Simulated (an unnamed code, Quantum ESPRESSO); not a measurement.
# Al2SeTe, 1 layer: simulated STM images, part 2 of 4

Aim: filled- and empty-state images of Al2SeTe, 1 layer in the Tersoff-Hamann picture.

Quantum ESPRESSO 7.5; plane-wave DFT, LDA, GBRV ultrasoft pseudopotentials; geometry and cross-check by the unnamed code with PAW datasets.

So far. Step 2 (Geometry from the unnamed code): The relaxation lowers the energy by 61 meV an atom.

### Step 3. Ground state

The faces differ, yet the run goes without a dipole correction: the window maps sit close to the surface, but its vacuum levels are no clean work functions.

Level of this step: plane-wave DFT, LDA, GBRV ultrasoft pseudopotentials (Quantum ESPRESSO 7.5).

scf.in reads:

```
&control
  prefix = 'scf'
  outdir = './out'
  pseudo_dir = './pseudo'
  calculation = 'scf'
  tprnfor = .true.
/
&system
  ibrav = 0
  nat = 4
  ntyp = 3
  ecutwfc = 40
  ecutrho = 200
  occupations = 'smearing'
  smearing = 'gaussian'
  degauss = 0.01
/
&electrons
  conv_thr = 1e-07
  mixing_beta = 0.4
  electron_maxstep = 120
  mixing_mode = 'local-TF'
/
ATOMIC_SPECIES
  Te  127.6000  te_lda_v1.uspp.F.UPF
  Al  26.9815  al_lda_v1.uspp.F.UPF
  Se  78.9710  se_lda_v1.uspp.F.UPF
CELL_PARAMETERS angstrom
  3.94680000002516 0.00000000000000 0.00000000000000
  -1.97340000001258 3.41802906367821 0.00000000000000
  0.00000000000000 0.00000000000000 20.58551648000000
ATOMIC_POSITIONS crystal
  Te  0.333333333333 0.666666666667 0.379778823791
  Al  -0.000000000000 -0.000000000000 0.445773791204
  Al  0.000000000000 -0.000000000000 0.571053099886
  Se  0.333333333333 0.666666666667 0.623825762019
K_POINTS automatic
  12 12 1 0 0 0
```

On the command line:

```console
> OMP_NUM_THREADS=1 mpirun -n 4 pw.x -nk 4 -in scf.in > scf.out
```

Output:

```text
Program PWSCF v.7.5 starts
[citation notice left out]

     Parallel version (MPI & OpenMP), running on       4 processor cores
     Number of MPI processes:                 4
     Threads/MPI process:                     1

     MPI processes distributed on     1 nodes
[...]
Current dimensions of program PWSCF are:
     Max number of different atomic species (ntypx) = 10
     Max number of k-points (npk) =  40000
     Max angular momentum in pseudopotentials (lmaxx) =  4
     Message from routine setup:
     using ibrav=0 with symmetry is DISCOURAGED, use correct ibrav instead

     K-points division:     npool     =       4
     Subspace diagonalization in iterative solution of the eigenvalue problem:
     a serial algorithm will be used

     G-vector sticks info
     --------------------
     sticks:   dense  smooth     PW     G-vecs:    dense   smooth      PW
     Sum         769     613    187                89575    63841   10363

     Using Slab Decomposition

     bravais-lattice index     =            0
     lattice parameter (alat)  =       7.4584  a.u.
     unit-cell volume          =    1874.0417 (a.u.)^3
     number of atoms/cell      =            4
     number of atomic types    =            3
     number of electrons       =        18.00
     number of Kohn-Sham states=           13
     kinetic-energy cutoff     =      40.0000  Ry
     charge density cutoff     =     200.0000  Ry
     scf convergence threshold =      1.0E-07
     mixing beta               =       0.4000
     number of iterations used =            8  local-TF  mixing
     Exchange-correlation= SLA  PZ   NOGX NOGC
                           (   1   1   0   0   0   0   0)

     celldm(1)=   7.458371  celldm(2)=   0.000000  celldm(3)=   0.000000
     celldm(4)=   0.000000  celldm(5)=   0.000000  celldm(6)=   0.000000

     crystal axes: (cart. coord. in units of alat)
               a(1) = (   1.000000   0.000000   0.000000 )
               a(2) = (  -0.500000   0.866025   0.000000 )
               a(3) = (   0.000000   0.000000   5.215749 )

     reciprocal axes: (cart. coord. in units 2 pi/alat)
               b(1) = (  1.000000  0.577350 -0.000000 )
               b(2) = (  0.000000  1.154701  0.000000 )
               b(3) = (  0.000000 -0.000000  0.191727 )

     PseudoPot. # 1 for Te read from file:
     ./pseudo/te_lda_v1.uspp.F.UPF
     Pseudo is Ultrasoft + core correction, Zval =  6.0
     Generated by new atomic code, or converted to UPF format
     Using radial grid of  891 points,  5 beta functions with:
                l(1) =   0
                l(2) =   0
                l(3) =   1
                l(4) =   1
                l(5) =   2
     Q(r) pseudized with  6 coefficients,  rinner =    1.800   1.800   1.800
                                                       1.800   1.800

     PseudoPot. # 2 for Al read from file:
     ./pseudo/al_lda_v1.uspp.F.UPF
     Pseudo is Ultrasoft + core correction, Zval =  3.0
     Generated by new atomic code, or converted to UPF format
     Using radial grid of  893 points,  3 beta functions with:
                l(1) =   0
                l(2) =   1
                l(3) =   2
     Q(r) pseudized with  8 coefficients,  rinner =    0.900   0.900   0.900
                                                       0.900   0.900

     PseudoPot. # 3 for Se read from file:
     ./pseudo/se_lda_v1.uspp.F.UPF
     Pseudo is Ultrasoft + core correction, Zval =  6.0
     Generated by new atomic code, or converted to UPF format
     Using radial grid of  877 points,  6 beta functions with:
                l(1) =   0
                l(2) =   0
                l(3) =   1
                l(4) =   1
                l(5) =   2
                l(6) =   2
     Q(r) pseudized with  8 coefficients,  rinner =    1.300   1.300   1.300
                                                       1.300   1.300

     atomic species   valence    mass     pseudopotential
     Te                6.00   127.60000     Te( 1.00)
     Al                3.00    26.98150     Al( 1.00)
     Se                6.00    78.97100     Se( 1.00)

      6 Sym. Ops. (no inversion) found

   Cartesian axes

     site n.     atom                  positions (alat units)
         1        Te     tau(   1) = (  -0.0000000   0.5773503   1.9808309  )
         2        Al     tau(   2) = (   0.0000000   0.0000000   2.3250440  )
         3        Al     tau(   3) = (   0.0000000   0.0000000   2.9784694  )
         4        Se     tau(   4) = (  -0.0000000   0.5773503   3.2537183  )

     number of k points=    19  Gaussian smearing, width (Ry)=  0.0100
                       cart. coord. in units 2pi/alat
        k(    1) = (   0.0000000   0.0000000   0.0000000), wk =   0.0138889
        k(    2) = (   0.0000000   0.0962250   0.0000000), wk =   0.0833333
        k(    3) = (   0.0000000   0.1924501   0.0000000), wk =   0.0833333
        k(    4) = (   0.0000000   0.2886751   0.0000000), wk =   0.0833333
        k(    5) = (   0.0000000   0.3849002   0.0000000), wk =   0.0833333
        k(    6) = (   0.0000000   0.4811252   0.0000000), wk =   0.0833333
        k(    7) = (   0.0000000  -0.5773503   0.0000000), wk =   0.0416667
        k(    8) = (   0.0833333   0.1443376   0.0000000), wk =   0.0833333
        k(    9) = (   0.0833333   0.2405626   0.0000000), wk =   0.1666667
        k(   10) = (   0.0833333   0.3367877   0.0000000), wk =   0.1666667
[...]
k(   19) = (   0.3333333   0.5773503   0.0000000), wk =   0.0277778

     Dense  grid:    89575 G-vectors     FFT dimensions: (  36,  36, 180)

     Smooth grid:    63841 G-vectors     FFT dimensions: (  32,  32, 160)

     Initial potential from superposition of free atoms

     starting charge      17.9954, renormalised to      18.0000

     negative rho (up, down):  1.902E-04 0.000E+00
     Starting wfcs are   16 randomized atomic wfcs

     Self-consistent Calculation

     iteration #  1     ecut=    40.00 Ry     beta= 0.40
     Davidson diagonalization with overlap
     ethr =  1.00E-02,  avg # of iterations =  2.8

     Threshold (ethr) on eigenvalues was too large:
     Diagonalizing with lowered threshold

     Davidson diagonalization with overlap
     ethr =  4.46E-04,  avg # of iterations =  1.8

     negative rho (up, down):  9.532E-06 0.000E+00

     total energy              =     -83.15459884 Ry
     estimated scf accuracy    <       0.08366721 Ry

     iteration #  2     ecut=    40.00 Ry     beta= 0.40
[...]
negative rho (up, down):  5.489E-06 0.000E+00

[...]
total energy              =     -83.14005119 Ry
     estimated scf accuracy    <       0.04323400 Ry

     iteration #  3     ecut=    40.00 Ry     beta= 0.40
[...]
negative rho (up, down):  7.302E-06 0.000E+00

[...]
total energy              =     -83.14361104 Ry
     estimated scf accuracy    <       0.00436603 Ry

     iteration #  4     ecut=    40.00 Ry     beta= 0.40
[...]
negative rho (up, down):  7.702E-05 0.000E+00

[...]
total energy              =     -83.14368150 Ry
     estimated scf accuracy    <       0.00153766 Ry

     iteration #  5     ecut=    40.00 Ry     beta= 0.40
[...]
negative rho (up, down):  1.911E-05 0.000E+00

[...]
total energy              =     -83.14373417 Ry
     estimated scf accuracy    <       0.00051257 Ry

     iteration #  6     ecut=    40.00 Ry     beta= 0.40
[...]
negative rho (up, down):  2.957E-08 0.000E+00

[...]
total energy              =     -83.14368709 Ry
     estimated scf accuracy    <       0.00032748 Ry

     iteration #  7     ecut=    40.00 Ry     beta= 0.40
[...]
negative rho (up, down):  8.976E-06 0.000E+00

[...]
total energy              =     -83.14371598 Ry
     estimated scf accuracy    <       0.00010335 Ry

     iteration #  8     ecut=    40.00 Ry     beta= 0.40
[...]
negative rho (up, down):  1.849E-04 0.000E+00

[...]
total energy              =     -83.14375977 Ry
     estimated scf accuracy    <       0.00005711 Ry

     iteration #  9     ecut=    40.00 Ry     beta= 0.40
[...]
negative rho (up, down):  1.212E-04 0.000E+00

[...]
total energy              =     -83.14378422 Ry
     estimated scf accuracy    <       0.00001261 Ry

     iteration # 10     ecut=    40.00 Ry     beta= 0.40
[...]
negative rho (up, down):  2.876E-04 0.000E+00

[...]
total energy              =     -83.14380027 Ry
     estimated scf accuracy    <       0.00000742 Ry

     iteration # 11     ecut=    40.00 Ry     beta= 0.40
[...]
negative rho (up, down):  2.941E-04 0.000E+00

[...]
total energy              =     -83.14380127 Ry
     estimated scf accuracy    <       0.00000111 Ry

     iteration # 12     ecut=    40.00 Ry     beta= 0.40
[...]
negative rho (up, down):  3.396E-04 0.000E+00

[...]
total energy              =     -83.14380134 Ry
     estimated scf accuracy    <       0.00000043 Ry

     iteration # 13     ecut=    40.00 Ry     beta= 0.40
[...]
negative rho (up, down):  3.263E-04 0.000E+00

[...]
total energy              =     -83.14380144 Ry
     estimated scf accuracy    <       0.00000015 Ry

     iteration # 14     ecut=    40.00 Ry     beta= 0.40
[...]
negative rho (up, down):  3.195E-04 0.000E+00

[...]
End of self-consistent calculation

          k = 0.0000 0.0000 0.0000 (  8005 PWs)   bands (ev):

   -15.0270 -13.3913  -7.0102  -4.8892  -3.2940  -3.2940  -2.1442  -1.7929
    -1.7929  -0.0703   1.5531   2.2733   2.2733

          k = 0.0000 0.0962 0.0000 (  8017 PWs)   bands (ev):

   -14.9855 -13.3296  -6.9698  -4.8715  -3.7126  -3.3752  -2.4173  -2.0228
    -1.9232   0.3266   1.8079   2.1667   2.4104

          k = 0.0000 0.1925 0.0000 (  8057 PWs)   bands (ev):

   -14.8676 -13.1505  -6.8816  -4.9884  -4.3203  -3.5793  -3.4475  -2.2326
    -1.9881   0.8129   1.3705   2.5181   2.6811

          k = 0.0000 0.2887 0.0000 (  8059 PWs)   bands (ev):

   -14.6944 -12.8758  -6.8879  -5.5406  -4.7183  -4.0003  -3.8257  -2.5818
    -2.0687   0.4359   1.1848   2.4635   2.8273

          k = 0.0000 0.3849 0.0000 (  8041 PWs)   bands (ev):

   -14.5043 -12.5525  -7.1752  -6.1935  -5.0003  -4.0441  -3.8325  -2.8763
    -2.3586   0.0557   0.8615   2.0870   2.3356

          k = 0.0000 0.4811 0.0000 (  7997 PWs)   bands (ev):

   -14.3517 -12.2693  -7.5416  -6.7782  -4.8003  -4.1901  -3.5979  -3.0675
    -2.7920  -0.1337   0.6028   1.6963   1.9803

[...]
the Fermi energy is    -0.7746 ev

!    total energy              =     -83.14380147 Ry
     estimated scf accuracy    <       0.00000005 Ry
     smearing contrib. (-TS)   =      -0.00000000 Ry
     internal energy E=F+TS    =     -83.14380147 Ry

     The total energy is F=E-TS. E is the sum of the following terms:
     one-electron contribution =    -205.52292369 Ry
     hartree contribution      =     106.55720445 Ry
     xc contribution           =     -52.01217803 Ry
     ewald contribution        =      67.83409581 Ry

     convergence has been achieved in  14 iterations

     negative rho (up, down):  3.195E-04 0.000E+00

     Forces acting on atoms (cartesian axes, Ry/au):

     atom    1 type  1   force =     0.00000000   -0.00000000    0.01277733
     atom    2 type  2   force =     0.00000000    0.00000000   -0.00416198
     atom    3 type  2   force =     0.00000000    0.00000000    0.00189907
     atom    4 type  3   force =     0.00000000    0.00000000   -0.01051442

     Total force =     0.017168     Total SCF correction =     0.000372

[...]
=------------------------------------------------------------------------------=
   JOB DONE.
=------------------------------------------------------------------------------=
```

Numbers from this step:

| Item | Value |
| --- | --- |
| free energy | -1131.2290 eV |
| Fermi energy | -0.7746 eV |

### Step 4. Electrostatic potential

The electrostatic potential (plot_num = 11) is written and averaged over planes.

pot.in reads:

```
&inputpp
  prefix = 'scf'
  outdir = './out'
  filplot = 'pot.dat'
  plot_num = 11
/
```

On the command line:

```console
> OMP_NUM_THREADS=1 mpirun -n 4 pp.x -in pot.in > pot.out
```

Output:

```text
[banner, memory and clock lines left out]
Program POST-PROC v.7.5 starts

          URL

     ./out/scf.save/

     IMPORTANT: XC functional enforced from input :
     Exchange-correlation= PZ
                           (   1   1   0   0   0   0   0)
     Any further DFT definition will be discarded
     Please, verify this is what you really want

     negative rho (up, down):  3.195E-04 0.000E+00

     Calling punch_plot, plot_num =  11
     Writing data to file  pot.dat
     Message from routine chdens:
     namelist plot not found or invalid, exiting
```

Numbers from this step:

| Quantity | Value |
| --- | --- |
| slope of the potential above | -0.01330 eV/Å |
| upper vacuum line continued to the top atoms, over the Fermi level | 4.706 eV |
| slope of the potential below | -0.01341 eV/Å |
| lower vacuum line continued to the bottom atoms, over the Fermi level | 4.498 eV |

Electrostatic potential energy of an electron; zero at the Fermi level, which the smearing puts inside the gap. Table of potential energy, planar mean by z:

| z (Å) | potential energy, planar mean (eV) |
| --- | --- |
| 0 | 4.60 |
| 1 | 4.59 |
| 2 | 4.58 |
| 3 | 4.56 |
| 4 | 4.55 |
| 5 | 4.52 |
| 6 | 4.19 |
| 7 | 1.95 |
| 8 | 15.5 |
| 9 | -7.02 |
| 10 | 0.499 |
| 11 | -0.152 |
| 12 | -7.93 |
| 13 | -10.9 |
| 14 | 3.32 |
| 15 | 4.61 |
| 16 | 4.66 |
| 17 | 4.65 |
| 18 | 4.64 |
| 19 | 4.62 |
| 20 | 4.61 |

The vacuum slopes by 13 meV/Å, alike on both sides: the field of the images of an uncorrected polar slab, so these levels are no clean work functions.

### Step 5. Denser mesh at fixed density

An energy window needs more k-points and empty bands than the ground state, and tightly converged tails in the vacuum.

nscf.in is the input of step 3 with these lines changed:

```diff
@@ -1,7 +1,6 @@
 &control
-  prefix = 'scf'
+  prefix = 'nscf'
   outdir = './out'
   pseudo_dir = './pseudo'
-  calculation = 'scf'
-  tprnfor = .true.
+  calculation = 'nscf'
 /
@@ -16,5 +15,6 @@
   degauss = 0.01
+  nbnd = 17
 /
 &electrons
-  conv_thr = 1e-07
+  conv_thr = 1e-09
   mixing_beta = 0.4
@@ -22,2 +22,3 @@
   mixing_mode = 'local-TF'
+  diago_full_acc = .true.
 /
@@ -37,2 +38,2 @@
 K_POINTS automatic
-  12 12 1 0 0 0
+  18 18 1 0 0 0
```

On the command line:

```console
> cp -r out/scf.save out/nscf.save
> cp out/scf.xml out/nscf.xml
> OMP_NUM_THREADS=1 mpirun -n 4 pw.x -nk 1 -in nscf.in > nscf.out
```

Output:

```text
[banner, memory and clock lines left out]
Program PWSCF v.7.5 starts
[citation notice left out]

[...]
Message from routine setup:
[...]
bravais-lattice index     =            0
     lattice parameter (alat)  =       7.4584  a.u.
     unit-cell volume          =    1874.0417 (a.u.)^3
     number of atoms/cell      =            4
     number of atomic types    =            3
     number of electrons       =        18.00
     number of Kohn-Sham states=           17
     kinetic-energy cutoff     =      40.0000  Ry
     charge density cutoff     =     200.0000  Ry
     Exchange-correlation= SLA  PZ   NOGX NOGC
                           (   1   1   0   0   0   0   0)

[...]
PseudoPot. # 1 for Te read from file:
     ./pseudo/te_lda_v1.uspp.F.UPF
     Pseudo is Ultrasoft + core correction, Zval =  6.0
     Generated by new atomic code, or converted to UPF format
     Using radial grid of  891 points,  5 beta functions with:
                l(1) =   0
                l(2) =   0
                l(3) =   1
                l(4) =   1
                l(5) =   2
     Q(r) pseudized with  6 coefficients,  rinner =    1.800   1.800   1.800
                                                       1.800   1.800

     PseudoPot. # 2 for Al read from file:
     ./pseudo/al_lda_v1.uspp.F.UPF
     Pseudo is Ultrasoft + core correction, Zval =  3.0
     Generated by new atomic code, or converted to UPF format
     Using radial grid of  893 points,  3 beta functions with:
                l(1) =   0
                l(2) =   1
                l(3) =   2
     Q(r) pseudized with  8 coefficients,  rinner =    0.900   0.900   0.900
                                                       0.900   0.900

     PseudoPot. # 3 for Se read from file:
     ./pseudo/se_lda_v1.uspp.F.UPF
     Pseudo is Ultrasoft + core correction, Zval =  6.0
     Generated by new atomic code, or converted to UPF format
     Using radial grid of  877 points,  6 beta functions with:
                l(1) =   0
                l(2) =   0
                l(3) =   1
                l(4) =   1
                l(5) =   2
                l(6) =   2
     Q(r) pseudized with  8 coefficients,  rinner =    1.300   1.300   1.300
                                                       1.300   1.300

     atomic species   valence    mass     pseudopotential
     Te                6.00   127.60000     Te( 1.00)
     Al                3.00    26.98150     Al( 1.00)
     Se                6.00    78.97100     Se( 1.00)

      6 Sym. Ops. (no inversion) found

[...]
number of k points=    37  Gaussian smearing, width (Ry)=  0.0100
[...]
Dense  grid:    89575 G-vectors     FFT dimensions: (  36,  36, 180)

     Smooth grid:    63841 G-vectors     FFT dimensions: (  32,  32, 160)

     The potential is recalculated from file :
     ./out/nscf.save/charge-density

     negative rho (up, down):  3.195E-04 0.000E+00
     Starting wfcs are   16 randomized atomic wfcs +    1 random wfcs

     Band Structure Calculation
     Davidson diagonalization with overlap
     c_bands:  1 eigenvalues not converged
     c_bands:  1 eigenvalues not converged
     c_bands:  1 eigenvalues not converged
     c_bands:  1 eigenvalues not converged
     c_bands:  1 eigenvalues not converged
     c_bands:  1 eigenvalues not converged

     ethr =  5.56E-12,  avg # of iterations =108.3

     End of band structure calculation

          k = 0.0000 0.0000 0.0000 (  8005 PWs)   bands (ev):

   -15.0234 -13.3917  -7.0082  -4.8879  -3.2904  -3.2904  -2.1423  -1.7932
    -1.7932  -0.0674   1.5534   2.2756   2.2756   3.0238   3.3307   3.3587
     3.3587

          k = 0.0000 0.0642 0.0000 (  7999 PWs)   bands (ev):

   -15.0049 -13.3641  -6.9897  -4.8779  -3.4986  -3.3274  -2.1797  -1.9968
    -1.8532   0.1275   1.7626   2.1466   2.3398   3.0386   3.2913   3.4101
     3.4594

[...]
the Fermi energy is    -0.9550 ev
     (compare with:    -0.7746 eV, computed in scf)

[...]
```

Read from the output:

```
Fermi energy : -0.955 eV
```

[end of part 2 of 4]

[Logs are printed without paths, hosts, clocks, repeated set-up lines and the standing remarks that a program may print on its own settings, such as how far it seeks lower states.]

[Hosts, paths, dates, database ids (printed as entryN), source tags and the programs' standing remarks are cut or masked in the printed files.]

[Maps of the electrostatic potential energy from the unnamed code leave out the sawtooth potential of an applied field or a dipole correction, so their vacuum need not be flat; planar profiles and work functions include it.]
